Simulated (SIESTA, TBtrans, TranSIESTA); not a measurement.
# 11 atomic layers of Ge(001), Ge-terminated, between Au(100) leads (relaxed at zero bias, lead layers held): electron transport, part 2 of 4

Which level of theory is enough for the transmission of 11 atomic layers of Ge(001), Ge-terminated, between Au(100) leads (relaxed at zero bias, lead layers held)? The current runs along the third cell vector; the first and last atoms are layers of the leads.

SIESTA 5.4.2, TranSIESTA 5.4.2 and TBtrans 5.4.2; PBE, numerical atomic orbitals (DZP), PseudoDojo norm-conserving files converted to PSML; other levels are named step by step (the session's first sound run).

So far. Step 2 (Relaxing the channel): The path lists 8 of the run's 9 geometries; the energy of the last one is missing from the table. From the first geometry to the last the energy changes by -0.278 eV. Step 3 (The electrode): SIESTA lists orbital radii in bohr. The longest on the lead's atoms, 6.13 bohr, is 3.24 Å, so two such orbitals overlap up to 6.49 Å; the nearest atoms of layers two apart are 10.63 Å apart. The projectors of the pseudopotentials let the Hamiltonian reach a little farther than the overlap.

**4. Self-consistent junction, 0 V**

This step: PBE, numerical atomic orbitals (DZP), PseudoDojo norm-conserving files converted to PSML; open system by non-equilibrium Green functions (TranSIESTA 5.4.2).

System of this step: 11 atomic layers of Ge(001), Ge-terminated, between Au(100) leads as built, then relaxed. The cell holds 37 atoms: 26 Au and 11 Ge. Cell: a = 4.170 Å, b = 4.170 Å, c = 42.350 Å, α = 90.0°, β = 90.0°, γ = 90.0°. Regions: left electrode layer, 8 atoms (8 Au); scattering region, 21 atoms (10 Au and 11 Ge); right electrode layer, 8 atoms (8 Au). The structure's axis is c.

The scattering region is made self-consistent with the leads attached; the density comes from a contour in the complex plane, and the charge is free to flow in or out.

Contents of DEV.fdf:

```
SystemLabel DEV
NumberOfAtoms 37
NumberOfSpecies 2
%block ChemicalSpeciesLabel
  1 79 Au
  2 32 Ge
%endblock ChemicalSpeciesLabel
LatticeConstant 1.0 Ang
%block LatticeVectors
  4.170000 0.000000 0.000000
  0.000000 4.170000 0.000000
  0.000000 0.000000 42.349891
%endblock LatticeVectors
AtomicCoordinatesFormat Ang
%block AtomicCoordinatesAndAtomicSpecies
  0.000000 0.000000 1.042500 1
  2.085000 2.085000 1.042500 1
  2.085000 0.000000 3.127500 1
  0.000000 2.085000 3.127500 1
  0.000000 0.000000 5.212500 1
  2.085000 2.085000 5.212500 1
  2.085000 0.000000 7.297500 1
  0.000000 2.085000 7.297500 1
  -0.000000 -0.000000 9.329517 1
  2.085000 2.085000 9.309681 1
  2.085000 -0.000000 11.250768 1
  0.000000 2.085000 11.518470 1
  -0.000000 0.000000 13.047672 2
  2.085000 -0.000000 14.511530 2
  2.085000 2.085000 15.929370 2
  0.000000 2.085000 17.332661 2
  -0.000000 0.000000 18.732707 2
  2.085000 -0.000000 20.132343 2
  2.085000 2.085000 21.532012 2
  0.000000 2.085000 22.932137 2
  0.000000 -0.000000 24.335911 2
  2.085000 -0.000000 25.754211 2
  2.085000 2.085000 27.218171 2
  2.085000 0.000000 29.015575 1
  -0.000000 2.085000 28.749526 1
  -0.000000 -0.000000 30.965356 1
  2.085000 2.085000 30.943736 1
  2.085000 0.000000 32.992094 1
  0.000000 2.085000 32.997615 1
  0.000000 0.000000 35.052391 1
  2.085000 2.085000 35.052391 1
  2.085000 0.000000 37.137391 1
  0.000000 2.085000 37.137391 1
  0.000000 0.000000 39.222391 1
  2.085000 2.085000 39.222391 1
  2.085000 0.000000 41.307391 1
  0.000000 2.085000 41.307391 1
%endblock AtomicCoordinatesAndAtomicSpecies
XC.Functional GGA
XC.Authors PBE
PAO.BasisSize DZP
PAO.EnergyShift 0.01 Ry
PAO.SplitNorm 0.15
Mesh.Cutoff 300 Ry
ElectronicTemperature 300 K
Spin non-polarized
MaxSCFIterations 200
SCF.MustConverge true
SCF.DM.Tolerance 0.002
SCF.H.Tolerance 0.03 eV
TS.SCF.DM.Tolerance 0.0001
TS.SCF.H.Tolerance 2.205e-04 Ry
SCF.Mixer.Method Pulay
SCF.Mixer.Weight 0.05
SCF.Mixer.History 10
WriteMullikenPop 1
%block kgrid.MonkhorstPack
  6 0 0 0.0
  0 6 0 0.0
  0 0 2 0.0
%endblock kgrid.MonkhorstPack
%block TS.Elecs
  Left
  Right
%endblock TS.Elecs
%block TS.Elec.Left
  HS ELEC.TSHS
  DM-init bulk
  chemical-potential Left
  semi-inf-direction -A3
  electrode-position 1
  bulk true
  Eta 0.0001 eV
  Out-of-core true
  tbt.Out-of-core false
%endblock TS.Elec.Left
%block TS.Elec.Right
  HS ELEC.TSHS
  DM-init bulk
  chemical-potential Right
  semi-inf-direction +A3
  electrode-position end -1
  bulk true
  Eta 0.0001 eV
  Out-of-core true
  tbt.Out-of-core false
%endblock TS.Elec.Right
%block TS.ChemPots
  Left
  Right
%endblock TS.ChemPots
%block TS.ChemPot.Left
  mu V/2
  contour.eq
    begin
      C-Left
      T-Left
    end
%endblock TS.ChemPot.Left
%block TS.Contour.C-Left
  part circle
  from -130.0 eV + V/2 to -10 kT + V/2
  points 40
  method g-legendre
%endblock TS.Contour.C-Left
%block TS.Contour.T-Left
  part tail
  from prev to inf
  points 10
  method g-fermi
%endblock TS.Contour.T-Left
%block TS.ChemPot.Right
  mu -V/2
  contour.eq
    begin
      C-Right
      T-Right
    end
%endblock TS.ChemPot.Right
%block TS.Contour.C-Right
  part circle
  from -130.0 eV - V/2 to -10 kT - V/2
  points 40
  method g-legendre
%endblock TS.Contour.C-Right
%block TS.Contour.T-Right
  part tail
  from prev to inf
  points 10
  method g-fermi
%endblock TS.Contour.T-Right
TS.Elecs.Neglect.Principal true
TS.Contours.Eq.Pole 2.5 eV
%block TS.Contours.nEq
  neq
%endblock TS.Contours.nEq
%block TS.Contour.nEq.neq
  part line
  from -|V|/2 - 5 kT to |V|/2 + 5 kT
  delta 0.02 eV
  method mid-rule
%endblock TS.Contour.nEq.neq
Diag.ParallelOverK true
SaveElectrostaticPotential true
DM.UseSaveDM true
SolutionMethod transiesta
TS.Voltage 0 eV
TS.SCF.dQ.Converge false
TS.Contours.nEq.Eta 0.005 eV
```

Run with:

```bash
$ OMP_NUM_THREADS=1 mpirun -n 4 siesta DEV.fdf > dzp.scf0.out
```

Log:

```text
[set-up: chosen lines alone; mixer, timer, moment and ruler lines and repeats of a warning are left out throughout]
                           *  WELCOME TO SIESTA  *
reinit: Reading from file DEV.fdf
reinit: System Label: DEV
Semicore shell(s) with  8 electrons included in the valence for Au
Semicore shell(s) with 10 electrons included in the valence for Ge
# WARNING: This information might be incomplete!
siesta: System type = bulk
initatomlists: Number of atoms, orbitals, and projectors:     37   692   848
redata: Spin configuration                          = none
redata: Mesh Cutoff                                 =   300.0000 Ry
redata: Max. number of SCF Iter                     =      200
Total number of electrons:   648.000000
siesta: k-grid: Number of k-points = 46
Electrode: Left has very few k-points in the semi-infinite direction, at least 20 is recommended.
ts: Voltage                                         =    0.0000 Volts
ts: Electronic temperature                          =  300.000000 K
ts: Solution method                                 =    BTD
ts:           >> Electrodes <<
ts: >> Left
ts:   Semi-infinite direction for electrode         = negative wrt. E3
ts:   Chemical shift                                =    0.000000 eV
ts:   Electronic temperature                        =  300.000000 K
ts:   Bulk H, S in electrode region                 =    T
ts: >> Right
ts:   Semi-infinite direction for electrode         = positive wrt. E3
ts:   Chemical shift                                =    0.000000 eV
ts:   Electronic temperature                        =  300.000000 K
ts:   Bulk H, S in electrode region                 =    T
ts:            >> Residual contour <<
ts:    Number of poles                              =   16
ts:          >> Equilibrium contour <<
 Left principal cell is perfect!
 Right principal cell is perfect!
Attempting to read DM, EDM from TSDE file... Failed...
Attempting to read DM from file... Failed...
transiesta: Initialization run using siesta
InitMesh: MESH = 48 x 48 x 450 = 1036800
InitMesh: Mesh cutoff (required, used) =   300.000   312.049 Ry
[...]
iscf     Eharris(eV)        E_KS(eV)     FreeEng(eV)     dDmax    Ef(eV) dHmax(eV)
   scf:    1  -118453.459150  -127172.746859  -127172.846615  1.700730 -0.357313822.832761
   scf:    2   283290.657367    -6584.805310    -6584.841043 24.244032 16.520201**********
   scf:    3  -156551.976426  -126803.008637  -126803.042735 24.196273  0.562909841.950999
   scf:    4  -132384.959654  -131419.218227  -131419.241500  1.777667  0.220830107.117402
   scf:    5  -131508.869122  -131484.986279  -131485.020167  0.283994 -0.024688 60.902625
   scf:    6  -131489.264191  -131487.314315  -131487.348381  0.017536 -0.053068 56.174178
   scf:    7  -131481.174549  -131484.275585  -131484.309259  0.017805  0.008024 57.595573
   scf:    8  -131362.016656  -131483.808881  -131483.840509  0.601554 -2.150908 98.985630
   scf:    9  -131550.164278  -131525.609990  -131525.641696  0.107099 -2.423948 52.476788
   scf:   10  -131541.936368  -131538.100786  -131538.123444  0.061953 -2.429128 16.125093
   scf:   11  -131540.216333  -131539.412493  -131539.434427  0.027740 -2.334429  9.076071
   scf:   12  -131524.599232  -131535.204766  -131535.225880  0.084686 -2.127338 32.511605
   scf:   13  -131542.403320  -131539.686840  -131539.706636  0.028784 -2.203658 14.290338
   scf:   14  -131540.895114  -131540.417523  -131540.437162  0.010087 -2.181936  8.198203
   scf:   15  -131538.495215  -131540.210893  -131540.232363  0.024991 -2.267650  9.360208
   scf:   16  -131540.875973  -131540.697702  -131540.718224  0.011302 -2.239417  1.766966
   scf:   17  -131540.714569  -131540.727646  -131540.748195  0.004837 -2.255397  0.729633
   scf:   18  -131540.731149  -131540.729555  -131540.750154  0.001641 -2.255778  0.568381
   scf:   19  -131540.728075  -131540.729424  -131540.750091  0.005109 -2.258129  0.811441
   scf:   20  -131540.732545  -131540.732599  -131540.753378  0.002265 -2.263683  0.092142
   scf:   21  -131540.732314  -131540.732677  -131540.753430  0.001360 -2.268784  0.244683
   scf:   22  -131540.732077  -131540.732782  -131540.753565  0.000862 -2.272775  0.166036
   scf:   23  -131540.732984  -131540.732969  -131540.753733  0.000318 -2.273286  0.019458
SCF Convergence by DM+H criterion
max |DM_out - DM_in|         :     0.0003180283
max |H_out - H_in|      (eV) :     0.0194576139
SCF cycle converged after 23 iterations
[...]
*  WELCOME TO TRANSIESTA  *
[...]
transiesta: Initializing bulk DM in electrodes.
[...]
transiesta: Charge distribution, target =    648.00000
Total charge                  [Q]  :    648.01132
Device                        [D]  :    342.86905
Left                          [E1] :   150.85302
Left                 / device [C1] :     1.14404
Right                         [E2] :   150.85302
Right                / device [C2] :     1.14520
Other                         [O]  :      1.14698
Excess charge                [dQ]  :  1.13152E-02
ts-q:         D        E1        C1        E2        C2         dQ
[... further lines left out ...]
ts-q:   342.838   150.853     1.195   150.853     1.177  0.625E-01
ts-scf:    6  -151084.430378  -151086.297584  -151086.297584  0.021679 -2.273286  1.184904
ts-q:   342.841   150.853     1.189   150.853     1.181  0.640E-01
ts-scf:    7  -151086.409037  -151086.361425  -151086.361425  0.007774 -2.273286  0.222981
ts-q:   342.854   150.853     1.173   150.853     1.173  0.526E-01
ts-scf:    8  -151085.781223  -151086.072435  -151086.072435  0.004015 -2.273286  0.215968
ts-q:   342.857   150.853     1.167   150.853     1.165  0.423E-01
ts-scf:    9  -151085.788164  -151085.930777  -151085.930777  0.003206 -2.273286  0.331463
ts-q:   342.857   150.853     1.169   150.853     1.171  0.514E-01
ts-scf:   10  -151086.334828  -151086.135091  -151086.135091  0.004367 -2.273286  0.221418
ts-q:   342.856   150.853     1.169   150.853     1.166  0.449E-01
ts-scf:   11  -151086.081358  -151086.109359  -151086.109359  0.003889 -2.273286  0.211914
ts-q:   342.856   150.853     1.169   150.853     1.167  0.449E-01
ts-scf:   12  -151086.172321  -151086.140942  -151086.140942  0.000799 -2.273286  0.120971
ts-q:   342.853   150.853     1.172   150.853     1.168  0.471E-01
ts-scf:   13  -151086.582289  -151086.361803  -151086.361803  0.002666 -2.273286  0.034250
ts-q:   342.853   150.853     1.172   150.853     1.169  0.461E-01
ts-scf:   14  -151086.361071  -151086.361402  -151086.361402  0.000275 -2.273286  0.009492
ts-q:   342.853   150.853     1.172   150.853     1.169  0.463E-01
ts-scf:   15  -151086.384891  -151086.373155  -151086.373155  0.000099 -2.273286  0.006302
ts-q:   342.853   150.853     1.172   150.853     1.169  0.462E-01
ts-scf:   16  -151086.395385  -151086.384267  -151086.384267  0.000173 -2.273286  0.002262
ts-q:   342.853   150.853     1.172   150.853     1.169  0.461E-01
ts-scf:   17  -151086.385213  -151086.384737  -151086.384737  0.000039 -2.273286  0.001705
SCF Convergence by DM+H criterion
max |DM_out - DM_in|         :     0.0000391566
max |H_out - H_in|      (eV) :     0.0017045634
     Q(TS) - Q(dev)          :     0.0461314562
SCF cycle converged after 17 iterations
[...]
siesta: E_KS(eV) =          -131540.7608
[...]
Max    1.953376    constrained
[...]
Max    1.953376    constrained
[...]
transiesta: Charge distribution, target =    648.00000
Total charge                  [Q]  :    648.04613
Device                        [D]  :    342.85258
Left                          [E1] :   150.85302
Left                 / device [C1] :     1.17186
Right                         [E2] :   150.85302
Right                / device [C2] :     1.16867
Other                         [O]  :      1.14698
Excess charge                [dQ]  :  4.61315E-02
[...]
siesta: Final energy (eV):
siesta:  Band Struct. =  -19916.473799
siesta:       Kinetic =   50140.130356
siesta:       Hartree =  151614.124190
siesta:         Edftu =       0.000000
siesta:       Eso     =       0.000000
siesta:    Ext. field =       0.000000
siesta:         Exch. =  -23534.914266
siesta:         Corr. =   -1416.469539
siesta:     Bulk bias =       0.000000
siesta:   Exch.-corr. =  -24951.383805
siesta:  Ion-electron = -355709.776147
siesta:       Ion-ion =   47366.144596
siesta:       Ekinion =       0.000000
siesta: D3 dispersion =       0.000000
siesta:         Total = -131540.760810
ts:         E-dN  =       0.000000
ts:     Band Stru =   -9719.225266
ts:       Kinetic =   31673.441804
ts:      Ion-elec = -356788.711522
ts:         Total = -151086.384737
siesta:         Fermi =      -2.273286
[...]
WARNING: BASIS_ENTHALPY and BASIS_HARRIS_ENTHALPY files are deprecated. They will be removed in future releases.
[...]
Job completed
Job completed
```

Run time: 11 min. Hardware: 4 MPI ranks of Arm Neoverse V1, shared host; peak memory 1.4 GiB.

Numbers from this step:

- orbitals: 692
- excess charge of the open region: 0.0461 e

The open region is not held to a fixed charge; it ends 0.046 electron over neutrality, which can shift levels.

**5. T(E) at 0 V**

This step: PBE, numerical atomic orbitals (DZP), PseudoDojo norm-conserving files converted to PSML; open system by non-equilibrium Green functions (TBtrans 5.4.2).

With the Hamiltonian fixed, the transmission follows on an energy grid along the real axis; no further self-consistency is needed.

Contents of TBT.fdf:

```
TS.Voltage 0 eV
%block TBT.k
  12 0 0 0.0
  0 12 0 0.0
  0 0 1 0.0
%endblock TBT.k
%block TBT.Contour.line
  from -0.62 eV to 0.62 eV
  delta 0.04 eV
  method mid-rule
%endblock TBT.Contour.line
TBT.T.Bulk true
TBT.DOS.Gf true
TBT.T.Eig 0
TBT.Elecs.Eta 0.0001 eV
%include DEV.fdf
```

Run with:

```bash
$ OMP_NUM_THREADS=1 mpirun -n 4 tbtrans TBT.fdf > dzp.tbt0.out
```

Log:

```text
[set-up: chosen lines alone; mixer, timer, moment and ruler lines and repeats of a warning are left out throughout]
                           *  WELCOME TO TBtrans  *
reinit: Reading from file TBT.fdf
reinit: System Label: DEV
tbt: Number of transport k-points = 74
tbt: Electronic temperature (reference)             =  300.0000 K
tbt: No applied bias
tbt:           >> Electrodes <<
tbt: >> Left
tbt:   Chemical shift                               =    0.000000 eV
tbt:   Electronic temperature                       =  300.000000 K
tbt:   Electrode self-energy imaginary Eta          =  0.1000E-03 eV
tbt: >> Right
tbt:   Chemical shift                               =    0.000000 eV
tbt:   Electronic temperature                       =  300.000000 K
tbt:   Electrode self-energy imaginary Eta          =  0.1000E-03 eV
ts:              >> TBtrans contour <<
 Left principal cell is perfect!
 Right principal cell is perfect!
Region (21): [A]-device
  [ 9 -- 29 ]
  [ 1 -- 8 ]
  [ 9 -- 14 ]
  [ 30 -- 37 ]
  [ 23 -- 29 ]
Region (5): [TRI] device region
tbt: [memory] sum of electrode and sparse: 11.670 MB
tbt: Estimated file size of DEV.TBT.nc: 6.091 MB
[...]
Currents (ensure entire Fermi function window):
Left -> Right, V [V] / I [A]:  0.00000     V /  0.00000     A
Left -> Right, V [V] / P [W]:  0.00000     V /  0.00000     W
```

Wall time 4.1 min (4 MPI ranks); peak memory 0.23 GiB.

This step gave:

* transmission at the Fermi level: 0.1948
* open channels of the lead: 1.923
* conductance: 0.1991 G₀
* conductance per area: 8.87e13 S/m²

One spin. Transmission against energy, zero at the Fermi level:

| energy (eV) | transmission |
| --- | --- |
| -0.600 | 0.168 |
| -0.560 | 0.155 |
| -0.520 | 0.139 |
| -0.480 | 0.128 |
| -0.440 | 0.130 |
| -0.400 | 0.128 |
| -0.360 | 0.130 |
| -0.320 | 0.137 |
| -0.280 | 0.149 |
| -0.240 | 0.160 |
| -0.200 | 0.169 |
| -0.160 | 0.175 |
| -0.120 | 0.178 |
| -0.080 | 0.181 |
| -0.040 | 0.186 |
| 0.000 | 0.195 |
| 0.040 | 0.216 |
| 0.080 | 0.226 |
| 0.120 | 0.224 |
| 0.160 | 0.220 |
| 0.200 | 0.217 |
| 0.240 | 0.211 |
| 0.280 | 0.219 |
| 0.320 | 0.220 |
| 0.360 | 0.222 |
| 0.400 | 0.226 |
| 0.440 | 0.231 |
| 0.480 | 0.236 |
| 0.520 | 0.243 |
| 0.560 | 0.259 |
| 0.600 | 0.263 |

At the mean Fermi level; k in fractions of b1, b2. Transmission by k, the first 40 of 74 rows:

| k1 | k2 | weight | t |
| --- | --- | --- | --- |
| -0.4167 | 0 | 0.01389 | 1.3 |
| -0.3333 | 0 | 0.01389 | 0.952 |
| -0.25 | 0 | 0.01389 | 0.9599 |
| -0.1667 | 0 | 0.01389 | 0.776 |
| -0.08333 | 0 | 0.01389 | 0.1942 |
| 0 | 0 | 0.006944 | 0.1548 |
| 0.5 | 0 | 0.006944 | 1.174 |
| -0.4167 | 0.08333 | 0.01389 | 0.1472 |
| -0.3333 | 0.08333 | 0.01389 | 0.1454 |
| -0.25 | 0.08333 | 0.01389 | 0.2872 |
| -0.1667 | 0.08333 | 0.01389 | 0.321 |
| -0.08333 | 0.08333 | 0.01389 | 0.1458 |
| 0 | 0.08333 | 0.01389 | 0.2154 |
| 0.08333 | 0.08333 | 0.01389 | 0.1458 |
| 0.1667 | 0.08333 | 0.01389 | 0.321 |
| 0.25 | 0.08333 | 0.01389 | 0.2872 |
| 0.3333 | 0.08333 | 0.01389 | 0.1454 |
| 0.4167 | 0.08333 | 0.01389 | 0.1472 |
| 0.5 | 0.08333 | 0.01389 | 0.1642 |
| -0.4167 | 0.1667 | 0.01389 | 0.001171 |
| -0.3333 | 0.1667 | 0.01389 | 0.003174 |
| -0.25 | 0.1667 | 0.01389 | 0.01437 |
| -0.1667 | 0.1667 | 0.01389 | 0.05538 |
| -0.08333 | 0.1667 | 0.01389 | 0.3264 |
| 0 | 0.1667 | 0.01389 | 0.7948 |
| 0.08333 | 0.1667 | 0.01389 | 0.3264 |
| 0.1667 | 0.1667 | 0.01389 | 0.05538 |
| 0.25 | 0.1667 | 0.01389 | 0.01437 |
| 0.3333 | 0.1667 | 0.01389 | 0.003174 |
| 0.4167 | 0.1667 | 0.01389 | 0.001171 |
| 0.5 | 0.1667 | 0.01389 | 1.46e-4 |
| -0.4167 | 0.25 | 0.01389 | 0.006066 |
| -0.3333 | 0.25 | 0.01389 | 0.003479 |
| -0.25 | 0.25 | 0.01389 | 5.22e-4 |
| -0.1667 | 0.25 | 0.01389 | 0.01272 |
| -0.08333 | 0.25 | 0.01389 | 0.253 |
| 0 | 0.25 | 0.01389 | 0.9191 |
| 0.08333 | 0.25 | 0.01389 | 0.253 |
| 0.1667 | 0.25 | 0.01389 | 0.01272 |
| 0.25 | 0.25 | 0.01389 | 5.22e-4 |

Mulliken DOS an atom, one spin over height of the atomic layer and energy from the Fermi level.

Ten even steps from '0' (0.042 states/eV) to '9' (0.246 states/eV), each cell a mean:
```
4595321112359545
4584211011248544
4574210001237444
5573210001237555
5563210001236556
5563210001236456
4573210001237655
4463210001236555
4453110001135444
4452110001135444
5452100001226445
5452100000125445
5452100000125445
5452100000125445
5452100000125444
5552100000125454
4552100000126555
4562100000126667
5562100000126555
5562200000126554
5452100000125544
5452100000125444
```
Columns: height of the atomic layer (Å) from 9.32 to 33.0 (not evenly spaced); rows upwards: energy from the Fermi level (eV) from -0.6 to 0.6.

One spin. The open channels of the lead by energy, zero at the Fermi level:

| energy (eV) | open channels of the lead |
| --- | --- |
| -0.600 | 1.70 |
| -0.560 | 1.70 |
| -0.520 | 1.76 |
| -0.480 | 1.76 |
| -0.440 | 1.78 |
| -0.400 | 1.78 |
| -0.360 | 1.78 |
| -0.320 | 1.76 |
| -0.280 | 1.81 |
| -0.240 | 1.81 |
| -0.200 | 1.81 |
| -0.160 | 1.81 |
| -0.120 | 1.87 |
| -0.080 | 1.92 |
| -0.040 | 1.92 |
| 0.000 | 1.92 |
| 0.040 | 1.92 |
| 0.080 | 1.87 |
| 0.120 | 1.87 |
| 0.160 | 1.92 |
| 0.200 | 1.92 |
| 0.240 | 1.92 |
| 0.280 | 1.92 |
| 0.320 | 1.98 |
| 0.360 | 1.98 |
| 0.400 | 1.98 |
| 0.440 | 1.98 |
| 0.480 | 1.92 |
| 0.520 | 1.92 |
| 0.560 | 1.98 |
| 0.600 | 1.98 |

One spin; device region. The density of states, device by energy, zero at the Fermi level; read off at these points:

| energy (eV) | density of states, device (states/eV) |
| --- | --- |
| -0.600 | 2.27 |
| -0.560 | 2.31 |
| -0.520 | 2.37 |
| -0.480 | 2.47 |
| -0.440 | 2.46 |
| -0.400 | 2.50 |
| -0.360 | 2.69 |
| -0.320 | 2.40 |
| -0.280 | 2.41 |
| -0.240 | 2.34 |
| -0.200 | 2.28 |
| -0.160 | 2.26 |
| -0.120 | 2.28 |
| -0.080 | 2.29 |
| -0.040 | 2.32 |
| 0.000 | 2.43 |
| 0.040 | 2.44 |
| 0.080 | 2.28 |
| 0.120 | 2.28 |
| 0.160 | 2.34 |
| 0.200 | 2.43 |
| 0.240 | 2.91 |
| 0.280 | 2.44 |
| 0.320 | 2.57 |
| 0.360 | 2.58 |
| 0.400 | 2.61 |
| 0.440 | 2.67 |
| 0.480 | 2.50 |
| 0.520 | 2.51 |
| 0.560 | 2.79 |
| 0.600 | 2.97 |

The conductance is 0.199 G0. By hand: With G0 = 2e²/h = 77.48 µS, G = 0.199 × 77.48 µS = 15.4 µS, a resistance of 64.8 kΩ a cell. Per area that is a resistance of 0.0113 Ω µm², or 10.1 fΩ m² once the contact resistance of the lead's 1.916 channels (thermal mean) is taken off.

(Continued in part 3 of 4.)

[Logs are printed without paths, hosts, clocks, repeated set-up lines and the standing remarks that a program may print on its own settings, such as how far it seeks lower states.]

[Hosts, paths, dates, database ids (printed as entryN), source tags and the programs' standing remarks are cut or masked in the printed files.]

[The hand estimate by Mott's formula is printed only where it lies within 25 % of the full integral.]
